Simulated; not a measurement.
**Zr(0001) / 5.0 Å / 5 layers Hf(0001) / 4.5 Å / Zr(0001) under bias**

Does scattering inside the middle film matter for Zr(0001) / 5.0 Å / 5 layers Hf(0001) / 4.5 Å / Zr(0001)?

Program: an electronic-structure code. Level of theory: plane-wave DFT, PBE, PAW files; density and current solved under bias between two reservoirs (Landauer), atoms on ideal sites; PAW set soft_1. Results are calculated unless marked as measured.

**1. Set-up**

The cell holds 25 atoms: 20 Zr and 5 Hf. Its edges and angles: a = 3.232 Å, b = 3.232 Å, c = 79.719 Å, α = 90.0°, β = 90.0°, γ = 120.0°. It derives from Zr and Hf. Regions: left lead, 10 atoms (10 Zr); right lead, 10 atoms (10 Zr); film, 5 atoms (5 Hf). Vacuum lies along c.

**2. With a voltage probe of 25 meV**

The density is solved on a 7×7 mesh with one point along the slab's normal, since vacuum closes the cell; the transmission takes a finer 14×14 mesh, because tunnelling weighs small parts of the zone. The current is taken at 300 K, and the energy step of 0.036 eV resolves that Fermi function; the density is filled with the wider smearing of 0.1 eV, which the coarser mesh needs. The outer part of each lead acts as a reservoir. The middle film gets a voltage probe: a level width of 0.025 eV and a Fermi level of its own, at which no net current enters it.

Contents of input.yaml:

```yaml
crystal:
  lattice:
    - [3.232, 0.0, 0.0]
    - [-1.616, 2.798994105, 0.0]
    - [0.0, 0.0, 79.71884093]
  atoms:
    - { symbol: Zr, position: [0.3333333333, 0.6666666667, 0.0878086023] }
    - { symbol: Zr, position: [0.6666666667, 0.3333333333, 0.1200908077] }
    - { symbol: Zr, position: [0.3333333333, 0.6666666667, 0.1523730132] }
    - { symbol: Zr, position: [0.6666666667, 0.3333333333, 0.1846552186] }
    - { symbol: Zr, position: [0.3333333333, 0.6666666667, 0.2169374241] }
    - { symbol: Zr, position: [0.6666666667, 0.3333333333, 0.2492196295] }
    - { symbol: Zr, position: [0.3333333333, 0.6666666667, 0.2815018349] }
    - { symbol: Zr, position: [0.6666666667, 0.3333333333, 0.3137840404] }
    - { symbol: Zr, position: [0.3333333333, 0.6666666667, 0.3460662458] }
    - { symbol: Zr, position: [0.6666666667, 0.3333333333, 0.3783484512] }
    - { symbol: Hf, position: [0.3333333333, 0.6666666667, 0.4410688815] }
    - { symbol: Hf, position: [0.6666666667, 0.3333333333, 0.4721024515] }
    - { symbol: Hf, position: [0.3333333333, 0.6666666667, 0.5031360215] }
    - { symbol: Hf, position: [0.6666666667, 0.3333333333, 0.5341695915] }
    - { symbol: Hf, position: [0.3333333333, 0.6666666667, 0.5652031616] }
    - { symbol: Zr, position: [0.6666666667, 0.3333333333, 0.6216515488] }
    - { symbol: Zr, position: [0.3333333333, 0.6666666667, 0.6539337542] }
    - { symbol: Zr, position: [0.6666666667, 0.3333333333, 0.6862159596] }
    - { symbol: Zr, position: [0.3333333333, 0.6666666667, 0.7184981651] }
    - { symbol: Zr, position: [0.6666666667, 0.3333333333, 0.7507803705] }
    - { symbol: Zr, position: [0.3333333333, 0.6666666667, 0.7830625759] }
    - { symbol: Zr, position: [0.6666666667, 0.3333333333, 0.8153447814] }
    - { symbol: Zr, position: [0.3333333333, 0.6666666667, 0.8476269868] }
    - { symbol: Zr, position: [0.6666666667, 0.3333333333, 0.8799091923] }
    - { symbol: Zr, position: [0.3333333333, 0.6666666667, 0.9121913977] }
kpoints:
  mp_grid: { grid: [7, 7, 1] }
hamiltonian:
  xc: pbe
  pseudopotentials: { kind: paw, paw: { folder: soft_1 } }
scf:
  occupations: { method: fermi_dirac, width: 0.1 }
  max_iter: 80
output:
  current_voltage:
    leads: [[4, 6], [19, 21]]
    bias: [0.5]
    kmesh: [14, 14]
    de: 0.036
    electrode_ends: [9, 15]
    voltage_probe: { sites: [10, 14], broadening: 0.025 }
  write_potential: true
  write_density: true
  volumetric_format: npy
```

Command:

```sh
dft run input.yaml --threads 4 --pin off --max-ram 15360MiB --backend cpu --events-out ev --progress --plain --runs-dir out
```

Numbers of over 12 decimals in the logs are rounded to 6 here.

Log:

```text
Engine: dft, aarch64-unknown-linux-gnu
Pseudopotentials: kind: paw
Pseudopotential: Zr, paw, valence charge 12, recommended cutoff 420 eV (normal), soft_1/Zr.paw
Pseudopotential: Hf, paw, valence charge 26, recommended cutoff 420 eV (normal), soft_1/Hf.paw
Functional definition: PBE
  parameter kappa = 0.804
  parameter beta = 0.066725
  exchange = pbe_x(kappa = kappa, mu = beta*pi^2/3)
  correlation = pbe_c(beta = beta)
Crystal: 25 atoms, lattice volume = 721.164 Å³
Basis set: ecut = 420 eV, 14355 PW (Γ)
Bands: 222, of which v1, the nominal top of the filled ones, is band 185 counted from 1 (184 counted from 0)
Symmetry: 6 space group operations
Space group: P3m1 (ITA 156), of the structure as read, at distance tolerance 9.0e-5 Å
k-points: 8 of 49 (time reversal used)
Non-local potential: Zr, projectors of the file, l = 0: 3, l = 1: 2, l = 2: 2, l = 3: 1
Non-local potential: Hf, projectors of the file, l = 0: 3, l = 1: 2, l = 2: 2, l = 3: 3
PAW form: soft (Blöchl's): semilocal exchange-correlation on the pseudo side does not see the compensation charge
PAW one-centre angular grid: Zr, 590 points (default); XC on 64 Gauss nodes
PAW one-centre angular grid: Hf, 590 points (default); XC on 64 Gauss nodes
Initial wavefunctions: pseudopotential atomic-orbital guess
Functional: x = pbe(κ = 0.804, μ = 0.219515), c = pbe(β = 0.066725)
SCF iter   1: F=—  HF=-162294.886734 eV  |F-HF|=—  |Δ(HF+E_count)|=         —  Δρ=4.00e-2  dr2=1.59e3  ethr=3.10e-3  ⟨swp⟩=9.0  Hψ=6841  notcnv=0
preconditioner: auto → LDOS  [metal: Δε(μ)=0.019 eV  Ē_g=6.321 eV  σ=0.100 eV  W_gap=0.05  n_scr=210 (ndim 8)  ℏωp=18.0 eV  f_vac=0.140  D(μ)=38.03/eV (n_scr^D=396)  β→1.0]
SCF iter   2: F=—  HF=-162290.499264 eV  |F-HF|=—  |Δ(HF+E_count)|=    4.39e0  Δρ=3.38e-2  dr2=4.54e2  ethr=3.10e-3  ⟨swp⟩=8.1  Hψ=5619  notcnv=0
SCF iter   3: F=—  HF=-162283.892836 eV  |F-HF|=—  |Δ(HF+E_count)|=    6.61e0  Δρ=9.56e-3  dr2=1.14e1  ethr=3.10e-3  ⟨swp⟩=5.8  Hψ=4506  notcnv=0
SCF iter   4: F=—  HF=-162283.535139 eV  |F-HF|=—  |Δ(HF+E_count)|=   3.58e-1  Δρ=3.40e-3  dr2=2.36e0  ethr=3.08e-3  ⟨swp⟩=3.1  Hψ=2473  notcnv=0
SCF iter   5: F=—  HF=-162283.539855 eV  |F-HF|=—  |Δ(HF+E_count)|=   4.72e-3  Δρ=1.61e-3  dr2=1.14e-1  ethr=6.37e-4  ⟨swp⟩=2.0  Hψ=2155  notcnv=0
SCF iter   6: F=—  HF=-162283.526784 eV  |F-HF|=—  |Δ(HF+E_count)|=   1.31e-2  Δρ=6.93e-4  dr2=1.44e-1  ethr=3.08e-5  ⟨swp⟩=2.2  Hψ=3285  notcnv=0
SCF iter   7: F=—  HF=-162283.525914 eV  |F-HF|=—  |Δ(HF+E_count)|=   8.70e-4  Δρ=3.05e-4  dr2=2.23e-2  ethr=3.08e-5  ⟨swp⟩=1.2  Hψ=1780  notcnv=0
SCF iter   8: F=—  HF=-162283.526019 eV  |F-HF|=—  |Δ(HF+E_count)|=   1.05e-4  Δρ=1.14e-4  dr2=1.08e-3  ethr=6.03e-6  ⟨swp⟩=2.2  Hψ=2418  notcnv=0
SCF iter   9: F=—  HF=-162283.526012 eV  |F-HF|=—  |Δ(HF+E_count)|=   6.96e-6  Δρ=5.17e-5  dr2=4.11e-4  ethr=2.93e-7  ⟨swp⟩=3.4  Hψ=4083  notcnv=0
SCF iter  10: F=—  HF=-162283.526022 eV  |F-HF|=—  |Δ(HF+E_count)|=   9.60e-6  Δρ=2.74e-5  dr2=2.54e-4  ethr=1.11e-7  ⟨swp⟩=7.6  Hψ=3445  notcnv=1
SCF iter  11: F=—  HF=-162283.526024 eV  |F-HF|=—  |Δ(HF+E_count)|=   1.70e-6  Δρ=9.37e-6  dr2=8.64e-6  ethr=6.87e-8  ⟨swp⟩=1.6  Hψ=2235  notcnv=0
SCF iter  12: F=—  HF=-162283.525905 eV  |F-HF|=—  |Δ(HF+E_count)|=   1.18e-4  Δρ=4.66e-6  dr2=1.25e-6  ethr=2.33e-9  ⟨swp⟩=3.9  Hψ=3452  notcnv=0
SCF iter  13: F=-162283.525906 eV  HF=-162283.525906 eV  |F-HF|=7.82e-8  |Δ(HF+E_count)|=   4.09e-7  Δρ=1.68e-6  dr2=9.23e-8  ethr=2.70e-11  ⟨swp⟩=31.8  Hψ=14216  notcnv=0
SCF 1 converged in 13 iterations: F = -162283.525906 eV  dr2 = 9.23e-8
  greatest PAW one-centre occupation: 0.999 electrons in one spin orbital (limit 2), on the Hf atom at site 10 (counted from 0), in its partial waves of l = 0
bias +0 V, iteration  1: dr2 2.98e-1 eV, mean Fermi level 11.0827 eV
bias +0 V, iteration  2: dr2 2.88e-3 eV, mean Fermi level 11.0837 eV
bias +0 V, iteration  3: dr2 4.39e-4 eV, mean Fermi level 11.0847 eV
bias +0 V, iteration  4: dr2 2.07e-4 eV, mean Fermi level 11.0851 eV
bias +0 V, iteration  5: dr2 1.00e-5 eV, mean Fermi level 11.0852 eV
bias +0 V, iteration  6: dr2 4.31e-6 eV, mean Fermi level 11.0853 eV
bias +0 V, iteration  7: dr2 5.29e-7 eV, mean Fermi level 11.0854 eV
bias +0 V, iteration  8: dr2 2.33e-8 eV, mean Fermi level 11.0855 eV
transmission: 142 of 1392 steps passed
transmission: 282 of 1392 steps passed
[...]
transmission: 1392 of 1392 steps passed
bias +0.5 V, iteration  1: dr2 1.02e3 eV, mean Fermi level 11.0587 eV
bias +0.5 V, iteration  2: dr2 1.37e2 eV, mean Fermi level 11.0955 eV
bias +0.5 V, iteration  3: dr2 7.07e0 eV, mean Fermi level 11.0964 eV
bias +0.5 V, iteration  4: dr2 3.61e-2 eV, mean Fermi level 11.0976 eV
bias +0.5 V, iteration  5: dr2 3.32e-3 eV, mean Fermi level 11.0979 eV
bias +0.5 V, iteration  6: dr2 6.45e-4 eV, mean Fermi level 11.0980 eV
bias +0.5 V, iteration  7: dr2 9.68e-5 eV, mean Fermi level 11.0981 eV
bias +0.5 V, iteration  8: dr2 3.52e-5 eV, mean Fermi level 11.0981 eV
bias +0.5 V, iteration  9: dr2 1.56e-6 eV, mean Fermi level 11.0981 eV
bias +0.5 V, iteration 10: dr2 3.55e-7 eV, mean Fermi level 11.0982 eV
bias +0.5 V, iteration 11: dr2 6.86e-9 eV, mean Fermi level 11.0982 eV
transmission: 140 of 1392 steps passed
transmission: 279 of 1392 steps passed
[...]
transmission: 1392 of 1392 steps passed
bias +0.5 V, iteration  1: dr2 3.35e-1 eV, mean Fermi level 11.0948 eV
bias +0.5 V, iteration  2: dr2 3.30e-2 eV, mean Fermi level 11.0944 eV
bias +0.5 V, iteration  3: dr2 1.98e-3 eV, mean Fermi level 11.0946 eV
bias +0.5 V, iteration  4: dr2 1.34e-4 eV, mean Fermi level 11.0945 eV
bias +0.5 V, iteration  5: dr2 3.34e-6 eV, mean Fermi level 11.0945 eV
bias +0.5 V, iteration  6: dr2 7.09e-7 eV, mean Fermi level 11.0945 eV
bias +0.5 V, iteration  7: dr2 7.57e-8 eV, mean Fermi level 11.0945 eV
transmission: 140 of 1392 steps passed
transmission: 279 of 1392 steps passed
[...]
transmission: 1392 of 1392 steps passed
bias +0.5 V, iteration  1: dr2 1.09e-1 eV, mean Fermi level 11.0964 eV
bias +0.5 V, iteration  2: dr2 1.08e-2 eV, mean Fermi level 11.0966 eV
bias +0.5 V, iteration  3: dr2 8.18e-4 eV, mean Fermi level 11.0965 eV
bias +0.5 V, iteration  4: dr2 4.55e-5 eV, mean Fermi level 11.0966 eV
bias +0.5 V, iteration  5: dr2 1.20e-6 eV, mean Fermi level 11.0966 eV
bias +0.5 V, iteration  6: dr2 4.92e-7 eV, mean Fermi level 11.0966 eV
bias +0.5 V, iteration  7: dr2 6.78e-8 eV, mean Fermi level 11.0966 eV
transmission: 140 of 1392 steps passed
transmission: 279 of 1392 steps passed
[...]
transmission: 1392 of 1392 steps passed
WARN: The input density's exchange-correlation potential varies sharply where the density is thin. Do not read a vacuum level from v_tot or v_xc, or from such a field of the output density. On a cell that repeats whose density bears no net charge and no dipole along the vacuum's axis use v_es (v_loc + v_h of the components); under efield.dipole_correction with no amplitude use v_es + v_field, which holds any external [...]
SCF converged after 13 iterations
Free energy (F): -162283.525906 eV
Harris-Foulkes:  -162283.525906 eV  (|F-HF|=7.82e-8)
Internal energy: -162282.410528 eV  (E = F + TS)
E sigma→0 (E₀):  -162282.968217 eV
Entropy (-TS):   -1.115378 eV (-44.615 meV/atom)
Fermi energy:    11.088191 eV
--- Per-component energies (eV) ---
  E_band       = -3610.819580
  E_kinetic    = 8341.046215
  E_local      = -1008602.560183  (includes V_loc(G=0)·N_el)
  E_nonlocal   = 1791.528730
  E_hartree    = 500970.927978
  E_xc         = -4413.627474
  E_vxc        = -4912.391705  (∫ρ·V_xc dr)
  E_paw        = -97757.642661  (= ΣΔE_a)
  E_vpaw       = -2170.455230  (= ΣTr[D̂ρ^β])
  E_aug_tail   = -0.000101  (compensation charges beyond the density's cutoff)
  E_ewald      = 437387.916967
  E_smearing   = -1.115378  (= −TS)
  E_closure    = 0.000000  (closes the sum)
  Σ components = -162283.525906   (vs F -162283.525906, Δ=0.00e0)
--- Band table (eV; the first three rows and the last of 8) ---
  k-point 0: bands = [... 181 lower, 11.7934, 11.7937, 11.7937, 11.8544, 11.8655, 11.8655, 11.8677, 11.8682, ... 33 higher]
  k-point 1: bands = [... 181 lower, 11.2423, 11.3418, 11.3588, 11.3616, 11.4263, 11.4290, 11.4492, 11.5657, ... 33 higher]
  k-point 2: bands = [... 181 lower, 10.6237, 10.7657, 10.8511, 11.0328, 11.0329, 11.1567, 11.2109, 11.3581, ... 33 higher]
  k-point 7: bands = [... 181 lower, 10.4293, 10.7753, 10.8372, 10.8559, 10.8920, 10.9407, 10.9447, 10.9785, ... 33 higher]
--- Current–voltage curve ---
  leads      : [4, 6] from 7.00 to 30.16 and [19, 21] from 49.56 to 72.72 Å, reservoirs outside 21.74 and 57.98
  electrodes : end at 30.16 and 49.56 Å
  density    : 368 bands, filled at a thermal energy of 1.000e-1 eV; current at 300 K
  bias (V)   current (A)   every other point   every other energy   edges, levels   drop (V)   electrons moved   misfit (meV)   iterations
        +0      0.0000e0            0.0000e0             0.0000e0        0.0000e0     +0.000            0.00e0           45.4   8
      +0.5     1.8476e-6           1.9325e-6            1.8465e-6       1.6845e-7     +0.457           2.29e-3           55.9   25
  At 0 V the conductance is 4.1500e-6 S, 4.5875e13 S/m².
```

It took 23 min on 4 threads of Arm Neoverse V1, shared host; peak memory 5.7 GiB.

The column dr2 measures how far the density is from self-consistency, as an energy; F and HF (Harris–Foulkes) agree once it is small.

Numbers from this step:

```yaml
free_energy: -162283.5259 eV
energy_at_zero_smearing: -162282.9682 eV
fermi_energy: 11.09 eV
conductance_at_0_v: 4.59e13 S/m²
conductance_at_0_v_per_cell: 0.05356 G₀
current_at_0p5_v: 1.85e-6 A
voltage_drop_at_0p5_v: 0.4569 V
cell_area: 9.046 Å²
i_v_at_the_lowest_positive_bias_per_cell: 0.04769 G₀
```

Cell area 9.046 Å². Current through one cell, I against bias:

```csv
bias (V),"current through one cell, I (μA)"
0.000,0
0.500,1.85
```

Curves for up to five of the biases; the window between the two Fermi levels is ±V/2. The transmission per spin, zone mean by energy, zero at the mean Fermi level; read off at these points:

```csv
energy (eV),0 V,0.5 V
-0.540,-,0.0226
-0.504,-,0.0226
-0.468,-,0.0165
-0.432,-,0.00944
-0.396,-,0.0116
-0.360,-,0.00635
-0.324,-,0.00768
-0.288,0.0114,0.0103
-0.252,0.0208,0.00713
-0.216,0.0212,0.00465
-0.180,0.0119,0.00537
-0.144,0.0180,0.00765
-0.108,0.0178,0.00417
-0.072,0.0232,0.00397
-0.036,0.0259,0.00432
0.000,0.0259,0.00356
0.036,0.0418,0.00839
0.072,0.0353,0.0143
0.108,0.0290,0.0152
0.144,0.0512,0.0172
0.180,0.0648,0.0198
0.216,0.0531,0.0188
0.252,0.0540,0.0244
0.288,0.0596,0.0330
0.324,-,0.0267
0.360,-,0.0179
0.396,-,0.0220
0.432,-,0.0304
0.468,-,0.0430
0.504,-,0.0381
0.540,-,0.0416
```

Table of open channels of the leads at 0 V, zone mean by energy, zero at the Fermi level:

```csv
energy (eV),channels left,channels right
-0.288,0.383,0.383
-0.252,0.383,0.383
-0.216,0.444,0.444
-0.180,0.490,0.490
-0.144,0.612,0.612
-0.108,0.490,0.490
-0.072,0.459,0.490
-0.036,0.490,0.490
0.000,0.551,0.551
0.036,0.704,0.704
0.072,0.832,0.837
0.108,0.837,0.837
0.144,1.02,1.02
0.180,1.14,1.14
0.216,1.33,1.33
0.252,1.27,1.27
0.288,1.23,1.23
```

Hartree potential energy less that at 0 V, planar mean, 0.5 V against z:

z (Å), Hartree potential energy less that at 0 V, planar mean, 0.5 V (eV) and a bar from the least value:
```
      0.0      0.009 ###############
      2.5      0.146 #######################
      5.0      0.262 ##############################
      7.5      0.261 ##############################
     10.0      0.261 ##############################
     12.5      0.260 ##############################
     15.0      0.258 ##############################
     17.5      0.254 ##############################
     20.0      0.248 #############################
     22.5      0.239 #############################
     25.0      0.233 ############################
     27.5      0.222 ############################
     30.0      0.227 ############################
     32.5      0.102 ####################
     35.0      0.017 ###############
     37.5      0.006 ###############
     40.0     -0.067 ##########
     42.5     -0.089 #########
     45.0     -0.113 ########
     47.5     -0.171 ####
     50.0     -0.196 ###
     52.5     -0.202 ##
     55.0     -0.213 ##
     57.5     -0.216 #
     60.0     -0.221 #
     62.5     -0.231 
     65.0     -0.236 
     67.5     -0.238 
     70.0     -0.238 
     72.5     -0.239 
     75.0     -0.234 
     77.5     -0.113 ########
```

The biased cycles converged, and the potential of a lead differs from one period to the next by at most 56 meV, more than the few hundredths of an eV wanted.

By hand: at 0.5 V the transmission averages 0.00980 per spin between −V/2 and V/2, so I ≈ G0 T V = 7.748×10⁻⁵ S × 0.00980 × 0.5 V = 3.8e-7 A, against 1.8e-6 A from the program's sum. The listed transmission is the coherent part alone; the rest of the current passes by way of the voltage probe.

[end of part 1 of 2]

[Logs are printed without paths, hosts, clocks, repeated set-up lines and the standing remarks that a program may print on its own settings, such as how far it seeks lower states.]

[Hosts, paths, dates, database ids (printed as entryN), source tags and the programs' standing remarks are cut or masked in the printed files.]
